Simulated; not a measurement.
# What other settings do to the phonons of RbH (model cell, started as wurtzite), part 2 of 3

Wanted: the effect of changed and faulty phonon settings on RbH (model cell, started as wurtzite).

DFT PBEsol, scalar-relativistic, plane waves, PAW.

So far, highest frequency on the path or at a solved wavevector (cm⁻¹): step 3 (the dispersion) 728.

The structure was built from a prototype and need not be the compound's stable phase.

## (4) Test: Fermi-Dirac smearing 1 eV

The change under test: Fermi-Dirac smearing 1 eV. Smearing changes how the states near the Fermi level or the gap screen a displacement. Against the base run the input also has no typed dielectric and Born tensors and a cap on SCF iterations.

Input file input.yaml:

```yaml
crystal:
  lattice:
    - [4.9545800131, 0.0, 0.0]
    - [-2.4772900065, 4.2907921565, 0.0]
    - [0.0, 0.0, 5.8899644473]
  atoms:
    - { symbol: Rb, position: [0.3333333333, 0.6666666667, -0.0625] }
    - { symbol: Rb, position: [0.6666666667, 0.3333333333, 0.4375] }
    - { symbol: H, position: [0.3333333333, 0.6666666667, 0.4375] }
    - { symbol: H, position: [0.6666666667, 0.3333333333, 0.9375] }
kpoints:
  mp_grid: { grid: [6, 6, 4] }
hamiltonian:
  xc: pbesol
scf:
  occupations: { method: fermi_dirac, width: 1.0 }
  max_iter: 100
output:
  eigenvalues: true
phonons:
  method: dfpt
  qmesh: [2, 2, 2]
  temperatures: { t_max: 1000, t_step: 50 }
  qpath:
    path:
      - [[0.0, 0.0, 0.0], [0.5, 0.0, 0.0], [0.33333333, 0.33333333, 0.0], [0.0, 0.0, 0.0], [0.0, 0.0, 0.5], [0.5, 0.0, 0.5], [0.33333333, 0.33333333, 0.5], [0.0, 0.0, 0.5]]
      - [[0.5, 0.0, 0.5], [0.5, 0.0, 0.0]]
      - [[0.33333333, 0.33333333, 0.5], [0.33333333, 0.33333333, 0.0]]
    npoints: 10
```

Run with:

```console
> dft run input.yaml --threads 4 --pin off --max-ram 7168MiB --backend cpu --events-out ev --progress --plain --runs-dir out
```

Numbers of over 12 decimals in the logs are rounded to 6 here.

The program printed:

```text
[...]
band count auto-derived: 27 (N_el = 20.0; filled up to band 10; 14 by the electrons, moments and atoms)
[...]
Crystal: 4 atoms, lattice volume = 125.215 Å³
Basis set: ecut = 420 eV, 2449 PW (Γ), exchange–correlation on 72×72×80 points (8 copies of the dense FFT grid, shifted against one another)
Bands: 27, of which v1, the nominal top of the filled ones, is band 10 counted from 1 (9 counted from 0)
Symmetry: 24 space group operations
k-points: 21 of 144
[...]
SCF iter   1: F=—  HF=-6466.928452 eV  |F-HF|=—  |Δ(HF+E_count)|=         —  Δρ=1.40e-2  dr2=4.22e-1  ethr=1.77e-3  ⟨swp⟩=9.6  Hψ=7549  notcnv=0
automatic band count: the SCF goes on with 44 bands, as 27 were too few: they end inside the smearing window of the response
[...]
SCF iter   2: F=—  HF=-6466.834137 eV  |F-HF|=—  |Δ(HF+E_count)|=   9.43e-2  Δρ=3.09e-3  dr2=2.46e-2  ethr=1.77e-3  ⟨swp⟩=1.0  Hψ=1093  notcnv=0
[...]
SCF iter   8: F=-6466.834010 eV  HF=-6466.834010 eV  |F-HF|=2.73e-12  |Δ(HF+E_count)|=  3.73e-11  Δρ=4.36e-8  dr2=1.25e-12  ethr=1.00e-12  ⟨swp⟩=10.2  Hψ=4370  notcnv=0
SCF 1 converged in 8 iterations: F = -6466.834010 eV  dr2 = 1.25e-12
[...]
iter 1 solved again at ethr=5.28e-9 eV; its pass at ethr=3.10e-3 eV (dr2=1.06e-6 eV) is discarded
[...]
SCF iter   3: F=-6466.833972 eV  HF=-6466.833972 eV  |F-HF|=9.09e-13  |Δ(HF+E_count)|=  2.18e-11  Δρ=4.86e-8  dr2=2.73e-12  ethr=1.00e-12  ⟨swp⟩=2.8  Hψ=942  notcnv=0
SCF 2 converged in 3 iterations: F = -6466.833972 eV  dr2 = 2.73e-12
Bands: 14, of which v1, the nominal top of the filled ones, is band 10 counted from 1 (9 counted from 0)
k-points: 47 of 144 (irreducible under 2 space group operations, time reversal used)
[...]
SCF iter   8: F=-6465.802610 eV  HF=-6465.802610 eV  |F-HF|=2.00e-10  |Δ(HF+E_count)|=   1.58e-8  Δρ=1.33e-7  dr2=3.09e-11  ethr=1.00e-12  ⟨swp⟩=7.5  Hψ=3782  notcnv=0
SCF 3 converged in 8 iterations: F = -6465.802610 eV  dr2 = 3.09e-11
[...]
SCF converged after 8 iterations
Free energy (F): -6466.834010 eV
[...]
Internal energy: -6463.704030 eV  (E = F + TS)
E sigma→0 (E₀):  -6465.269020 eV
Entropy (-TS):   -3.129980 eV (-782.495 meV/atom)
Fermi energy:    2.514379 eV
[...]
--- Band table (eV; the first three rows and the last of 21) ---
  k-point 0: bands = [... 6 lower, -8.6538, -8.5567, -0.6870, 0.3396, 5.8024, 6.6730, 6.7957, 6.7957, ... 30 higher]
  k-point 1: bands = [... 6 lower, -8.6773, -8.6465, -0.3911, 0.3802, 5.8395, 6.0253, 6.5950, 6.5950, ... 30 higher]
  k-point 2: bands = [... 6 lower, -8.7338, -8.7338, 0.1717, 0.1717, 5.6834, 5.6834, 6.6460, 6.6460, ... 30 higher]
  k-point 20: bands = [... 6 lower, -8.5873, -8.5873, 0.8697, 0.8697, 4.9872, 4.9872, 5.3184, 5.3184, ... 30 higher]
[...]
ASR residual: 5.988e-4 → 0.000e0 eV/Å²; symmetrization residual: 2.158e-7 eV/Å²
  ASR residual per site (eV/Å²): 5.99e-4 5.99e-4 5.93e-5 5.93e-5
[...]
Unit cell's response to a homogeneous field, on a k mesh of 6×6×4: 2 representative field directions (Σ response iterations 14)
  ε∞ (high-frequency dielectric tensor):
        2.501496     0.000000    -0.000000
        0.000000     2.501496     0.000000
       -0.000000    -0.000000     2.604697
  ε⁰ (static dielectric tensor): not given — the deck does not say what the cell's rigid motions are, and on a molecule in a box or a wire the rigid rotations would enter the sum over the modes at Γ. For a crystal or a slab, whose only rigid motions are the translations, set phonons.rigid_motions: translations.
  Born effective charges Z* (e; rows j = field, columns β = displacement):
    site 0:
         0.91918    0.00000   -0.00000
         0.00000    0.91918   -0.00000
        -0.00000   -0.00000    1.03118
    site 1:
         0.91918    0.00000   -0.00000
         0.00000    0.91918   -0.00000
        -0.00000   -0.00000    1.03118
    site 2:
        -0.91918   -0.00000    0.00000
        -0.00000   -0.91918    0.00000
         0.00000    0.00000   -1.03118
    site 3:
        -0.91918   -0.00000    0.00000
        -0.00000   -0.91918    0.00000
         0.00000    0.00000   -1.03118
  Z* charge neutrality: 4.988e-5 e pre-enforcement
  k-mesh period / interband length: 23.6 Å / 1.25 Å = 18.83 at k = (0.3333, 0.3333, -0.5000), direct gap 3.983 eV — 14 or more, which is no proof of convergence
  optical modes at Γ without the LO–TO term, one row a degenerate level:
      ω (cm⁻¹)  modes    IR ((D/Å)²/amu)
         50.93      2             0.0000
         80.12      1             0.0000
        409.22      1            49.2488
        465.58      2            78.2633
        467.05      1             0.0000
        473.50      2             0.0000
  optical modes at Γ + LO–TO along q̂ = [1.0000, 0.0000, 0.0000]:
      ω (cm⁻¹)  modes    IR ((D/Å)²/amu)
         50.93      2             0.0000
         80.12      1             0.0000
        409.22      1            49.2488
        465.58      1            39.1316
        467.05      1             0.0000
        473.50      2             0.0000
        695.14      1            39.1316
  optical modes at Γ + LO–TO along q̂ = [0.0000, 1.0000, 0.0000]:
      ω (cm⁻¹)  modes    IR ((D/Å)²/amu)
         50.93      2             0.0000
         80.12      1             0.0000
        409.22      1            49.2488
        465.58      1            39.1316
        467.05      1             0.0000
        473.50      2             0.0000
        695.14      1            39.1316
  optical modes at Γ + LO–TO along q̂ = [0.0000, 0.0000, 1.0000]:
      ω (cm⁻¹)  modes    IR ((D/Å)²/amu)
         50.93      2             0.0000
         80.12      1             0.0000
        465.58      2            78.2633
        467.05      1             0.0000
        473.50      2             0.0000
        699.66      1            49.2488
--- Phonons (arbitrary-q DFPT): 4 irreducible q on the 2×2×2 mesh ---
[...]
interpolated dispersion: 94 rows × 12 modes
[...]
```

Wall time 69 s (4 threads of Intel Xeon Platinum 8488C (Sapphire Rapids), shared host); peak memory 0.87 GiB.

The run finished. A setting was moved off its sound value on purpose, so it serves as a test and not as the result.

The fault put into the input: a smearing of electronvolts.

## (5) Test: SCF threshold 1e-07 eV

The change under test: SCF threshold 1e-07 eV. Left out, the threshold of a response run is 1e-10 eV or tighter, since second derivatives need a tighter ground state than energies do; the typed value is looser. Against the base run the input also has its own field response in place of the typed tensors.

input.yaml: that of step 4 with these lines changed.

```diff
@@ -15,4 +15,4 @@
 scf:
-  occupations: { method: fermi_dirac, width: 1.0 }
-  max_iter: 100
+  occupations: { method: fixed }
+  convergence: { dr2_threshold: 1.0e-07 }
 output:
@@ -21,2 +21,4 @@
   method: dfpt
+  dielectric: true
+  rigid_motions: translations
   qmesh: [2, 2, 2]
```

The program printed:

```text
[...]
Crystal: 4 atoms, lattice volume = 125.215 Å³
Basis set: ecut = 420 eV, 2449 PW (Γ), exchange–correlation on 72×72×80 points (8 copies of the dense FFT grid, shifted against one another)
Bands: 14, of which v1, the nominal top of the filled ones, is band 10 counted from 1 (9 counted from 0)
Symmetry: 24 space group operations
k-points: 47 of 144 (irreducible under 2 space group operations, time reversal used)
[...]
SCF iter   1: F=—  HF=-6465.804995 eV  |F-HF|=—  |Δ(HF+E_count)|=         —  Δρ=3.81e-3  dr2=1.70e-2  ethr=1.77e-3  ⟨swp⟩=5.7  Hψ=3362  notcnv=0  defer=86
[...]
SCF iter   6: F=-6465.802610 eV  HF=-6465.802610 eV  |F-HF|=7.52e-8  |Δ(HF+E_count)|=   6.99e-7  Δρ=4.83e-6  dr2=6.32e-8  ethr=5.00e-10  ⟨swp⟩=14.7  Hψ=6676  notcnv=0
SCF 1 converged in 6 iterations: F = -6465.802610 eV  dr2 = 6.32e-8
[...]
Bands: 11, of which v1, the nominal top of the filled ones, is band 10 counted from 1 (9 counted from 0)
k-points: 24 of 144 (irreducible under 8 space group operations)
[...]
Eigensolver: Dense (24 Hₖ)
SCF iter   1: F=—  HF=-6465.801737 eV  |F-HF|=—  |Δ(HF+E_count)|=         —  Δρ=1.36e-4  dr2=4.69e-6  ethr=1.00e-1
[...]
SCF iter   3: F=-6465.801743 eV  HF=-6465.801743 eV  |F-HF|=2.46e-8  |Δ(HF+E_count)|=   1.98e-6  Δρ=5.30e-6  dr2=1.08e-8  ethr=5.55e-9
SCF 1 converged in 3 iterations: F = -6465.801743 eV  dr2 = 1.08e-8
[...]
SCF converged after 6 iterations
Free energy (F): -6465.802610 eV
[...]
Internal energy: -6465.802610 eV  (E = F + TS)
E sigma→0 (E₀):  -6465.802610 eV
Fermi energy:    1.378532 eV
[...]
--- Band table (eV; the first three rows and the last of 47) ---
  k-point 0: bands = [... 6 lower, -8.6345, -8.5132, -0.2676, 0.8348, 6.4091, 6.9526, 6.9526, 7.0082]
  k-point 1: bands = [... 6 lower, -8.6576, -8.6001, 0.0372, 0.8699, 6.3784, 6.4352, 6.7410, 6.7410]
  k-point 2: bands = [... 6 lower, -8.7132, -8.7132, 0.6316, 0.6316, 6.1330, 6.1330, 6.7844, 6.7844]
  k-point 46: bands = [... 6 lower, -8.6682, -8.5802, 0.9344, 1.2136, 4.7181, 5.4692, 6.6983, 6.8044]
[...]
ASR residual: 2.921e-3 → 0.000e0 eV/Å²; symmetrization residual: 7.491e-8 eV/Å²
  ASR residual per site (eV/Å²): 1.84e-3 1.84e-3 2.92e-3 2.92e-3
[...]
ε∞ (high-frequency dielectric tensor):
        2.501412     0.000000    -0.000000
        0.000000     2.501412     0.000000
       -0.000000     0.000000     2.609503
  ε⁰ (static dielectric tensor: ions relaxed, cell fixed):
        5.031428     0.000000    -0.000000
        0.000000     5.031428    -0.000000
       -0.000000    -0.000000     6.934139
  ε⁰ − ε∞ (ionic part):
        2.530015    -0.000000    -0.000000
       -0.000000     2.530015    -0.000000
       -0.000000    -0.000000     4.324637
[...]
Born effective charges Z* (e; rows j = field, columns β = displacement):
    site 0:
         0.91932    0.00000   -0.00000
         0.00000    0.91932   -0.00000
        -0.00000   -0.00000    1.03058
    site 1:
         0.91932    0.00000   -0.00000
         0.00000    0.91932   -0.00000
        -0.00000   -0.00000    1.03058
    site 2:
        -0.91932   -0.00000    0.00000
        -0.00000   -0.91932    0.00000
         0.00000    0.00000   -1.03058
    site 3:
        -0.91932   -0.00000    0.00000
        -0.00000   -0.91932    0.00000
         0.00000    0.00000   -1.03058
  Z* charge neutrality: 2.527e-3 e pre-enforcement
  solved inside a basis spanned on kpoints, on 6×6×4 k-points, its susceptibility summed on 10×10×8: ε∞ is read to err by 6.3e-3, Z* by 2.0e-2 e (field_mesh: kpoints solves on kpoints); Z* is corrected for what the basis lacks
  optical modes at Γ without the LO–TO term, one row a degenerate level:
      ω (cm⁻¹)  modes    IR ((D/Å)²/amu)
         54.74      2             0.0000
         86.35      1             0.0000
        440.17      1            49.1912
        513.36      2            78.2869
        524.38      2             0.0000
        567.74      1             0.0000
  optical modes at Γ + LO–TO along q̂ = [1.0000, 0.0000, 0.0000]:
      ω (cm⁻¹)  modes    IR ((D/Å)²/amu)
         54.74      2             0.0000
         86.35      1             0.0000
        440.17      1            49.1912
        513.36      1            39.1435
        524.38      2             0.0000
        567.74      1             0.0000
        728.07      1            39.1435
  optical modes at Γ + LO–TO along q̂ = [0.0000, 1.0000, 0.0000]:
      ω (cm⁻¹)  modes    IR ((D/Å)²/amu)
         54.74      2             0.0000
         86.35      1             0.0000
        440.17      1            49.1912
        513.36      1            39.1435
        524.38      2             0.0000
        567.74      1             0.0000
        728.07      1            39.1435
  optical modes at Γ + LO–TO along q̂ = [0.0000, 0.0000, 1.0000]:
      ω (cm⁻¹)  modes    IR ((D/Å)²/amu)
         54.74      2             0.0000
         86.35      1             0.0000
        513.36      2            78.2869
        524.38      2             0.0000
        567.74      1             0.0000
        717.53      1            49.1912
--- Phonons (arbitrary-q DFPT): 4 irreducible q on the 2×2×2 mesh ---
[...]
interpolated dispersion: 94 rows × 12 modes
[...]
```

Elapsed: 52 s, on 4 threads; peak memory 0.72 GiB; 3.1 min of CPU time.

Numbers from this step:

```yaml
sum_rule_residual_before_enforcement: 0.002921 eV/Å²
miss_of_the_charge_sum_rule: 0.002527 e
estimated_error_of_the_dielectric_tensor: 0.006345
estimated_error_of_the_born_charges: 0.01998 e
highest_frequency_on_the_path_or_at_a_solved_wavevector: 728.1 cm⁻¹
highest_optical_mode_at_the_zone_centre_no_lo_to_term: 567.7 cm⁻¹
mean_high_frequency_dielectric_constant: 2.537
largest_born_charge_third_of_the_trace: 0.9564 e
top_of_the_zone_centre_spectrum_with_the_field: 728.1 cm⁻¹
lowest_mode_on_the_q_mesh_acoustic_modes_at_gamma_apart: 20.23 cm⁻¹
```

Frequencies (cm⁻¹) solved at each irreducible wavevector; negative means imaginary. Frequencies by wavevector, by row:

```tsv
q in reciprocal lattice units	star	mode 1	mode 2	mode 3	mode 4	mode 10	mode 11	mode 12
0 0 0	1	0	0	0	54.7	524.4	524.4	567.7
0 0 -0.5	1	40.8	40.8	40.8	40.8	523.1	670.6	670.6
0 -0.5 0	3	20.2	51.1	66.4	68.9	536.5	626.7	668.5
0 -0.5 -0.5	3	53.5	53.5	54.8	54.8	511.9	697.5	697.5
```

Without the LO-TO term. Patterns of degenerate modes are one choice out of their space. Modes at Γ, with each element's share of the kinetic energy:

```tsv
mode	frequency (cm⁻¹)	symmetry	Rb %	H %
1	0.0	acoustic	99	1
2	0.0	acoustic	99	1
3	0.0	acoustic	99	1
4	54.7	E2g	99	1
5	54.7	E2g	99	1
6	86.3	B1g	100	0
7	440.2	A2u	1	99
8	513.4	E1u	1	99
9	513.4	E1u	1	99
10	524.4	E2g	1	99
11	524.4	E2g	1	99
12	567.7	B1g	0	100
```

With SCF threshold 1e-07 eV the modes on the same q mesh, paired by rank, move by less than 0.1 cm⁻¹.

[end of part 2 of 3]

[Logs are printed without paths, hosts, clocks, repeated set-up lines and the standing remarks that a program may print on its own settings, such as how far it seeks lower states.]

[Hosts, paths, dates, database ids (printed as entryN), source tags and the programs' standing remarks are cut or masked in the printed files.]
